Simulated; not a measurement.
## SnS2/SnS2 (1T bilayer): the gap up the ladder of methods

Wanted: a ladder of band gaps for SnS2/SnS2 (1T bilayer), cheapest first.

Program: an electronic-structure code. Level of theory: density functionals, hybrids and G0W0, plane waves, PAW. Results are calculated unless marked as measured.

**1. The structure**

The cell holds 6 atoms: 2 Sn and 4 S. Its edges and angles: a = 3.627 Å, b = 3.627 Å, c = 40.500 Å, α = 90.0°, β = 90.0°, γ = 120.0°. Regions: layer 1 (SnS2), 3 atoms (1 Sn and 2 S); layer 2 (SnS2), 3 atoms (1 Sn and 2 S). Vacuum lies along c.

The structure was relaxed with LDA. The runs that relaxed it are not among those shown. The Coulomb interaction is cut off across the vacuum.

**2. LDA on the 6×6×1 mesh**

Levels along a band path, at the cheap level, show where the edges lie and whether the meshes to come will hold them.

This step: DFT, LDA, plane waves, PAW; PAW set soft_1.

Input file input.yaml:

```yaml
crystal:
  lattice:
    - [3.6265353099, 0.0, 0.0]
    - [-1.813267655, 3.1406717061, 0.0]
    - [0.0, 0.0, 40.5]
  atoms:
    - { symbol: Sn, position: [0.0, 0.0, 0.4294629998] }
    - { symbol: S, position: [0.3333333333, 0.6666666667, 0.4657280877] }
    - { symbol: S, position: [0.6666666667, 0.3333333333, 0.393378664] }
    - { symbol: Sn, position: [0.6666666667, 0.3333333333, 0.5704848011] }
    - { symbol: S, position: [0.3333333333, 0.6666666667, 0.606621336] }
    - { symbol: S, position: [0.0, 0.0, 0.5342433797] }
  periodic: [true, true, false]
kpoints:
  mp_grid: { grid: [6, 6, 1] }
  band_path:
    path:
      - [0, 0, 0]
      - [0.5, 0, 0]
      - [0.3333333333333, 0.3333333333333, 0]
      - [0, 0, 0]
    npoints: 10
hamiltonian:
  xc: lda
  pseudopotentials: { kind: paw, paw: { folder: soft_1 }, xc_functional: pbe }
scf:
  occupations: { method: fermi_dirac, width: 0.02 }
  n_extra_bands: 6
output:
  eigenvalues: true
  write_density: true
  write_potential: true
  elf: true
  volumetric_format: npy
```

Launch:

```console
dft run input.yaml --threads 4 --pin off --max-ram 17510MiB --backend cpu --events-out ev --progress --plain --runs-dir out
```

Numbers of over 12 decimals in the logs are rounded to 6 here.

The log of the run:

```text
scf.n_extra_bands = 6 over 26 filled bands (N_el = 52.0): the run solves 32 bands
Engine: dft, aarch64-unknown-linux-gnu
Pseudopotentials: kind: paw
Pseudopotential: Sn, paw, valence charge 14, recommended cutoff 420 eV (normal), soft_1/Sn.paw
Pseudopotential: S, paw, valence charge 6, recommended cutoff 420 eV (normal), soft_1/S.paw
Functional definition: SPW92
  exchange = slater_x
  correlation = pw_c
Crystal: 6 atoms, lattice volume = 461.285 Å³
Basis set: ecut = 420 eV, 8871 PW (Γ)
Bands: 32, of which v1, the nominal top of the filled ones, is band 26 counted from 1 (25 counted from 0)
Symmetry: 6 space group operations
Space group: P3m1 (ITA 156), of the structure as read, at distance tolerance 7.7e-5 Å
k-points: 7 of 36 (time reversal used)
Non-local potential: Sn, projectors of the file, l = 0: 2, l = 1: 2, l = 2: 2, l = 3: 1
Non-local potential: S, projectors of the file, l = 0: 2, l = 1: 2, l = 2: 1
PAW form: soft (Blöchl's): semilocal exchange-correlation on the pseudo side does not see the compensation charge
PAW frozen core: Sn, regenerated for the run's functional, and the local potential with it (the file was generated under x = pbe(κ = 0.804, μ = 0.219515), c = pbe(β = 0.066725))
PAW frozen core: S, regenerated for the run's functional, and the local potential with it (the file was generated under x = pbe(κ = 0.804, μ = 0.219515), c = pbe(β = 0.066725))
PAW one-centre angular grid: Sn, 590 points (default); XC on 64 Gauss nodes
PAW one-centre angular grid: S, 110 points (default); XC on 64 Gauss nodes
Initial density: superposition of atomic densities (neutral atoms: chi_scale 0, normalization atom)
Initial wavefunctions: pseudopotential atomic-orbital guess
Functional: x = slater, c = lda
SCF iter   1: F=—  HF=-15240.587498 eV  |F-HF|=—  |Δ(HF+E_count)|=         —  Δρ=2.06e-2  dr2=2.97e0  ethr=3.10e-3  ⟨swp⟩=19.6  Hψ=1934  notcnv=0
preconditioner: auto → Resta (q_TF=auto, 1.896 Å⁻¹)  ε∞=1.7  [insulator: Δε(μ)=1.799 eV  Ē_g=15.139 eV  σ=0.020 eV  W_gap=1.00  n_scr=24 (ndim 8)  ℏωp=12.5 eV  f_vac=0.694  D(μ)=0.00/eV (n_scr^D=0)  ε∞_Penn≈1.7  vacuum switching on, ρ_ref=1.7e-2 e/Å³]
SCF iter   2: F=—  HF=-15239.645851 eV  |F-HF|=—  |Δ(HF+E_count)|=   9.42e-1  Δρ=8.14e-3  dr2=2.61e-1  ethr=3.10e-3  ⟨swp⟩=4.9  Hψ=608  notcnv=0  defer=12
SCF iter   3: F=—  HF=-15239.593900 eV  |F-HF|=—  |Δ(HF+E_count)|=   5.20e-2  Δρ=3.83e-3  dr2=6.14e-2  ethr=5.02e-4  ⟨swp⟩=3.9  Hψ=434  notcnv=0  defer=12
SCF iter   4: F=—  HF=-15239.596717 eV  |F-HF|=—  |Δ(HF+E_count)|=   2.82e-3  Δρ=1.91e-3  dr2=1.12e-1  ethr=1.18e-4  ⟨swp⟩=4.7  Hψ=490  notcnv=0  defer=12
SCF iter   5: F=—  HF=-15239.584923 eV  |F-HF|=—  |Δ(HF+E_count)|=   1.18e-2  Δρ=8.27e-4  dr2=9.65e-3  ethr=1.18e-4  ⟨swp⟩=4.0  Hψ=350  notcnv=0  defer=12
SCF iter   6: F=—  HF=-15239.583974 eV  |F-HF|=—  |Δ(HF+E_count)|=   9.49e-4  Δρ=2.07e-4  dr2=6.25e-4  ethr=1.86e-5  ⟨swp⟩=2.9  Hψ=347  notcnv=0  defer=12
SCF iter   7: F=—  HF=-15239.584013 eV  |F-HF|=—  |Δ(HF+E_count)|=   3.81e-5  Δρ=1.09e-4  dr2=2.95e-4  ethr=1.20e-6  ⟨swp⟩=3.3  Hψ=446  notcnv=0  defer=12
SCF iter   8: F=—  HF=-15239.583983 eV  |F-HF|=—  |Δ(HF+E_count)|=   2.91e-5  Δρ=4.65e-5  dr2=7.83e-6  ethr=5.68e-7  ⟨swp⟩=2.4  Hψ=263  notcnv=0  defer=12
SCF iter   9: F=—  HF=-15239.584084 eV  |F-HF|=—  |Δ(HF+E_count)|=   1.01e-4  Δρ=1.28e-5  dr2=6.18e-7  ethr=1.51e-8  ⟨swp⟩=3.1  Hψ=515  notcnv=0  defer=12
SCF iter  10: F=-15239.584084 eV  HF=-15239.584084 eV  |F-HF|=2.86e-8  |Δ(HF+E_count)|=   2.77e-8  Δρ=3.99e-6  dr2=7.46e-8  ethr=1.92e-10  ⟨swp⟩=18.3  Hψ=1202  notcnv=0
SCF 1 converged in 10 iterations: F = -15239.584084 eV  dr2 = 7.46e-8
[...]
NSCF: frozen V_eff on 31 k-points
WARN: The output density's exchange-correlation potential varies sharply where the density is thin. Do not read a vacuum level from v_tot or v_xc, or from such a field of the output density. On a cell that repeats whose density bears no net charge and no dipole along the vacuum's axis use v_es (v_loc + v_h of the components); under efield.dipole_correction with no amplitude use v_es + v_field, which holds any externa [...]
SCF converged after 10 iterations
Free energy (F): -15239.584084 eV
Harris-Foulkes:  -15239.584084 eV  (|F-HF|=2.86e-8)
Internal energy: -15239.584084 eV  (E = F + TS)
E sigma→0 (E₀):  -15239.584084 eV
Fermi energy:    -6.173649 eV
--- Per-component energies (eV) ---
  E_band       = -928.075656
  E_kinetic    = 764.208958
  E_local      = -144861.002497  (includes V_loc(G=0)·N_el)
  E_nonlocal   = 442.664891
  E_hartree    = 71958.718106
  E_xc         = -601.523623
  E_vxc        = -492.806386  (∫ρ·V_xc dr)
  E_paw        = -10763.026950  (= ΣΔE_a)
  E_vpaw       = -698.586633  (= ΣTr[D̂ρ^β])
  E_aug_tail   = 0.000561  (compensation charges beyond the density's cutoff)
  E_ewald      = 67818.913898
  E_core_change = 1.462573  (= ΣΔE_core)
  E_smearing   = -0.000000  (= −TS)
  E_closure    = 0.000000  (closes the sum)
  Σ components = -15239.584084   (vs F -15239.584084, Δ=0.00e0)
--- Band table (eV; the first three rows and the last of 7) ---
  k-point 0: bands = [... 22 lower, -7.0510, -7.0510, -6.9491, -6.9491, -4.6884, -3.9629, -3.2589, -3.1581, ... 2 higher]
  k-point 1: bands = [... 22 lower, -7.8767, -7.0386, -6.9977, -6.8388, -3.9907, -3.8813, -2.3629, -2.1823, ... 2 higher]
  k-point 2: bands = [... 22 lower, -7.7041, -7.2014, -7.1576, -6.9740, -5.0190, -4.7653, -2.1785, -1.9806, ... 2 higher]
  k-point 6: bands = [... 22 lower, -7.9692, -7.6668, -7.6448, -7.2767, -4.2838, -4.2046, -1.2129, -0.9306, ... 2 higher]
```

Elapsed: 10 s, on 4 threads of Arm Neoverse V1, shared host; peak memory 0.76 GiB.

In the SCF lines HF is the Harris–Foulkes energy and dr2 the Hartree energy of the density residual, in eV; the loop may stop once dr2 is under the threshold and the program's other checks hold. Hψ counts applications of the Hamiltonian.

Numbers from this step:

```
filled bands                    : 26
gap                             : 1.311 eV
valence top at                  : k = (0.150, 0.000, 0.000)
conduction bottom at            : M
least direct gap                : 1.542 eV
cell height                     : 40.5 Å
thickness between outer atoms   : 8.636 Å
ionisation potential (top face) : 6.851 eV
electron affinity (top face)    : 5.540 eV
```

The gap is indirect, with the least direct gap 0.23 eV higher.

**3. LDA+SOC on the 6×6×1 mesh**

The many-body steps leave out spin-orbit coupling, so its effect is taken from a two-component run, with twice the bands.

This step: DFT, LDA with spin-orbit coupling, plane waves, PAW; PAW set soft_1.

input.yaml, the sections that differ from step 2:

```yaml
kpoints:
  mp_grid: { grid: [6, 6, 1] }
  band_path:
    path:
      - [0.0, 0.0, 0.0]
      - [0.5, 0.0, 0.0]
      - [0.3333333333, 0.3333333333, 0.0]
      - [0.15, 0.0, 0.0]
    npoints: 1
hamiltonian:
  xc: lda
  pseudopotentials: { kind: paw_fr, paw: { folder: soft_1 }, xc_functional: pbe }
scf:
  occupations: { method: fixed }
  n_extra_bands: 12
magnetization:
  noncollinear: true
  spin_orbit: true
# crystal, output: as in step 2
```

The log of the run:

```text
[...]
non-collinear run that drives no moment, with spin-orbit: no starting moment large enough to seed its density (crystal.atoms[].spin), no starting occupations that ask for one, no magnetisation constraint and no magnetic field, so the semilocal B_xc is pinned to zero
Crystal: 6 atoms, lattice volume = 461.285 Å³
Basis set: ecut = 420 eV, 8871 PW (Γ)
Bands: 64, of which v1, the nominal top of the filled ones, is band 52 counted from 1 (51 counted from 0)
Symmetry: 6 space group operations + 6 with time reversal
[...]
k-points: 7 of 36 (time reversal used)
Projection manifold: j_resolved (fully-relativistic pseudo-atomic orbitals)
[...]
site 1: m = (+0.0000, +0.0000, +0.0000) μB, |m| = 0.0000 μB  (R = 1.05 Å)
  site 2: m = (+0.0000, +0.0000, +0.0000) μB, |m| = 0.0000 μB  (R = 1.05 Å)
  site 3: m = (+0.0000, +0.0000, +0.0000) μB, |m| = 0.0000 μB  (R = 1.05 Å)
  site 4: m = (+0.0000, +0.0000, +0.0000) μB, |m| = 0.0000 μB  (R = 1.05 Å)
  site 5: m = (+0.0000, +0.0000, +0.0000) μB, |m| = 0.0000 μB  (R = 1.05 Å)
Free energy (F): -15243.699895 eV
[...]
Internal energy: -15243.699895 eV  (E = F + TS)
E sigma→0 (E₀):  -15243.699895 eV
Fermi energy:    -6.833755 eV
[...]
--- Band table (eV; the first three rows and the last of 7) ---
  k-point 0: bands = [... 48 lower, -6.9707, -6.9707, -6.9231, -6.9231, -4.6819, -4.6819, -3.9574, -3.9574, ... 8 higher]
  k-point 1: bands = [... 48 lower, -6.9947, -6.9907, -6.8343, -6.8338, -3.9898, -3.9874, -3.8794, -3.8781, ... 8 higher]
  k-point 2: bands = [... 48 lower, -7.1592, -7.1534, -6.9700, -6.9691, -5.0154, -5.0133, -4.7635, -4.7600, ... 8 higher]
  k-point 6: bands = [... 48 lower, -7.6482, -7.6392, -7.2798, -7.2709, -4.2799, -4.2778, -4.2005, -4.1986, ... 8 higher]
[key lines of the parts left out:]
SCF converged after 11 iterations
Magnetization: |M| = 0.0000 μB,  M = (+0.0000, +0.0000, +0.0000) μB
```

Wall time 43 s (4 threads); peak memory 2.1 GiB; 2.8 min of CPU time.

This step gave:

```
gap                             : 1.313 eV
valence top at                  : k = (0.150, 0.000, 0.000)
conduction bottom at            : M
least direct gap                : 1.545 eV
cell height                     : 40.5 Å
thickness between outer atoms   : 8.636 Å
ionisation potential (top face) : 6.846 eV
electron affinity (top face)    : 5.534 eV
```

The gap is that of LDA.

**4. HSE06 on the 6×6×1 mesh**

The screened hybrid is the usual rung above semilocal functionals: a quarter of exact exchange, cut off beyond a few ångström.

This step: DFT, HSE06, plane waves, PAW; PAW set soft_1.

input.yaml, as its differences from that of step 3:

```diff
@@ -23,15 +23,8 @@
 hamiltonian:
-  xc: lda
-  pseudopotentials: { kind: paw_fr, paw: { folder: soft_1 }, xc_functional: pbe }
+  xc: hse06
+  pseudopotentials: { kind: paw, paw: { folder: soft_1 } }
 scf:
   occupations: { method: fixed }
-  n_extra_bands: 12
-magnetization:
-  noncollinear: true
-  spin_orbit: true
+  n_extra_bands: 6
 output:
   eigenvalues: true
-  write_density: true
-  write_potential: true
-  elf: true
-  volumetric_format: npy
```

The log of the run:

```text
[...]
davidson cushion auto → on  (no smearing: the cushion is to keep the highest requested band from converging to the state above it; pin scf.eigensolver.cushion to override)
Crystal: 6 atoms, lattice volume = 461.285 Å³
Basis set: ecut = 420 eV, 8871 PW (Γ)
Bands: 32, of which v1, the nominal top of the filled ones, is band 26 counted from 1 (25 counted from 0)
Symmetry: 6 space group operations
[...]
k-points: 7 of 36 (time reversal used)
[...]
k-point 0: bands = [... 22 lower, -7.5286, -7.5286, -7.4229, -7.4229, -3.9915, -3.2895, -2.5804, -2.4690, ... 2 higher]
  k-point 1: bands = [... 22 lower, -8.4180, -7.5595, -7.4646, -7.2991, -3.3309, -3.2204, -1.6200, -1.4441, ... 2 higher]
  k-point 2: bands = [... 22 lower, -8.2727, -7.6861, -7.6829, -7.4461, -4.4359, -4.1754, -1.4350, -1.2355, ... 2 higher]
  k-point 6: bands = [... 22 lower, -8.5283, -8.2003, -8.1875, -7.8070, -3.6547, -3.5640, -0.4358, -0.1266, ... 2 higher]
  the weakly bound empty levels are not read free of the cell's end (exact_exchange)
[key lines of the parts left out:]
Free energy (F): -15669.438805 eV
Fermi energy:    -7.299106 eV
```

Elapsed: 3.1 min, on 4 threads; peak memory 6.8 GiB.

Numbers from this step:

* gap: 2.315 eV
* valence top at: k = (0.150, 0.000, 0.000)
* conduction bottom at: M
* least direct gap: 2.567 eV
* ionisation potential (top face): 7.308 eV
* electron affinity (top face): 4.994 eV

The gap stands +1.00 eV against LDA.

**5. G0W0@LDA, 6×6×1 mesh, 680 empty bands, screening to 75 eV, PAW set soft_1 files**

G0W0 replaces the xc potential by the self-energy, built once from these orbitals. Only a window of levels is corrected, while the sums run over the empty bands that the input names. This step takes PAW set soft_1 files.

This step: G0W0 on LDA, plane waves, PAW; PAW set soft_1.

input.yaml, as its differences from that of step 4:

```diff
@@ -15,16 +15,13 @@
   mp_grid: { grid: [6, 6, 1] }
-  band_path:
-    path:
-      - [0.0, 0.0, 0.0]
-      - [0.5, 0.0, 0.0]
-      - [0.3333333333, 0.3333333333, 0.0]
-      - [0.15, 0.0, 0.0]
-    npoints: 1
 hamiltonian:
-  xc: hse06
-  pseudopotentials: { kind: paw, paw: { folder: soft_1 } }
+  xc: lda
+  pseudopotentials: { kind: paw, paw: { folder: soft_1 }, xc_functional: pbe }
 scf:
   occupations: { method: fixed }
-  n_extra_bands: 6
-output:
-  eigenvalues: true
+  convergence: { dr2_threshold: 1.0e-10 }
+gw:
+  n_empty_bands: 680
+  ecut_chi: 75.0
+  qp_bands: [v2, c2]
+  qp_kpoints: band_edges
+  screening: { model: contour_deformation }
```

The log of the run:

```text
[...]
Crystal: 6 atoms, lattice volume = 461.285 Å³
Basis set: ecut = 420 eV, 8871 PW (Γ)
Bands: 32, of which v1, the nominal top of the filled ones, is band 26 counted from 1 (25 counted from 0)
Symmetry: 6 space group operations
[...]
k-points: 7 of 36 (time reversal used)
[...]
1    28     -3.8813   -11.8052    -3.5760   -16.2971  0.7500    -2.9443    -2.9654  root
[...]
6    25     -7.6448   -17.6920     2.3022   -14.9591  0.7148    -8.0825    -8.0755  root
     6    26     -7.2767   -17.9816     2.1549   -15.4291  0.7241    -7.6787    -7.6743  root
     6    27     -4.2839   -11.0931    -3.4704   -15.4416  0.7508    -3.3870    -3.4058  root
     6    28     -4.2046   -11.3174    -3.5233   -15.7259  0.7479    -3.2961    -3.3194  root
[key lines of the parts left out:]
SCF converged after 13 iterations
Free energy (F): -15239.584084 eV
Fermi energy:    -6.838809 eV
```

Wall time 20 min (4 threads); peak memory 9 GiB.

Numbers from this step:

- bands summed: 706
- plane waves in the screening matrix: 723
- G0W0 gap on the mesh: 2.412 eV
- k of the valence top: 0, 0.1667, 0
- k of the conduction bottom: 0, -0.5, 0
- starting gap on the mesh: 1.312 eV
- least direct G0W0 gap on the computed points: 2.672 eV

The gap on the mesh goes from 1.31 eV to 2.41 eV, a correction of +1.10 eV. Between the two edge states, bare exchange in place of the xc potential would open the gap by 5.97 eV, and correlation takes back 4.87 eV.

**6. The ladder**

Times are wall times on 4 threads of Arm Neoverse V1, shared host, good to a factor of about two. G0W0 rows are gaps on the mesh, lowered by the amount that the mesh misses the start's edges, a rough step that assumes the same correction there, and left as they are where G0W0 moved an edge. Each GW time includes its own self-consistent start, and the row with a band path holds that path's cost.

```
   level   mesh  empty bands, cutoff  gap (eV)  least direct gap (eV)     time
     LDA  6×6×1                    -      1.31                   1.54     10 s
 LDA+SOC  6×6×1                    -      1.31                   1.54     43 s
   HSE06  6×6×1                    -      2.31                   2.57  3.1 min
G0W0@LDA  6×6×1           680, 75 eV      2.41                      -   20 min
```

**7. Results**

| Item | Value |
| --- | --- |
| LDA | 1.31 eV |
| LDA+SOC | 1.31 eV |
| HSE06 | 2.31 eV |
| G0W0@LDA | 2.41 eV (706 bands) |
| how G0W0 is read | gap on the mesh, lowered by the amount that the mesh misses the start's edges, a rough step that assumes the same correction there |
| known limits | not at the basis limit; coarse mesh for a sheet; no spin-orbit coupling |

What this shows: The lowest rung within 0.25 eV of G0W0@LDA is HSE06 (2.31 eV). Of the functionals, HSE06 lies nearest G0W0@LDA (−0.10 eV), at 0.16 times its time. Spin-orbit coupling changes the LDA gap by +0.001 eV; only rows marked SOC hold it. Bands and cutoff are finite, so the gap is not at the basis limit. The miss can reach some tenths of an eV and take either sign; the mesh is an error of its own. The mesh in the plane is coarse for a sheet; gap and any exciton binding can still move on denser ones.

[Paths, hosts, dates, memory and timing lines, banners, echoed tables and standing remarks are left out of the program output.]

[Logs are printed without paths, hosts, clocks, repeated set-up lines and the standing remarks that a program may print on its own settings, such as how far it seeks lower states.]

[Runs of the session that timed out or met a known fault of the program may be left out.]

[Cells called generated may have been cut or substituted from an entry of the Crystallography Open Database or the Materials Project.]

[Hosts, paths, dates, database ids (printed as entryN), source tags and the programs' standing remarks are cut or masked in the printed files.]
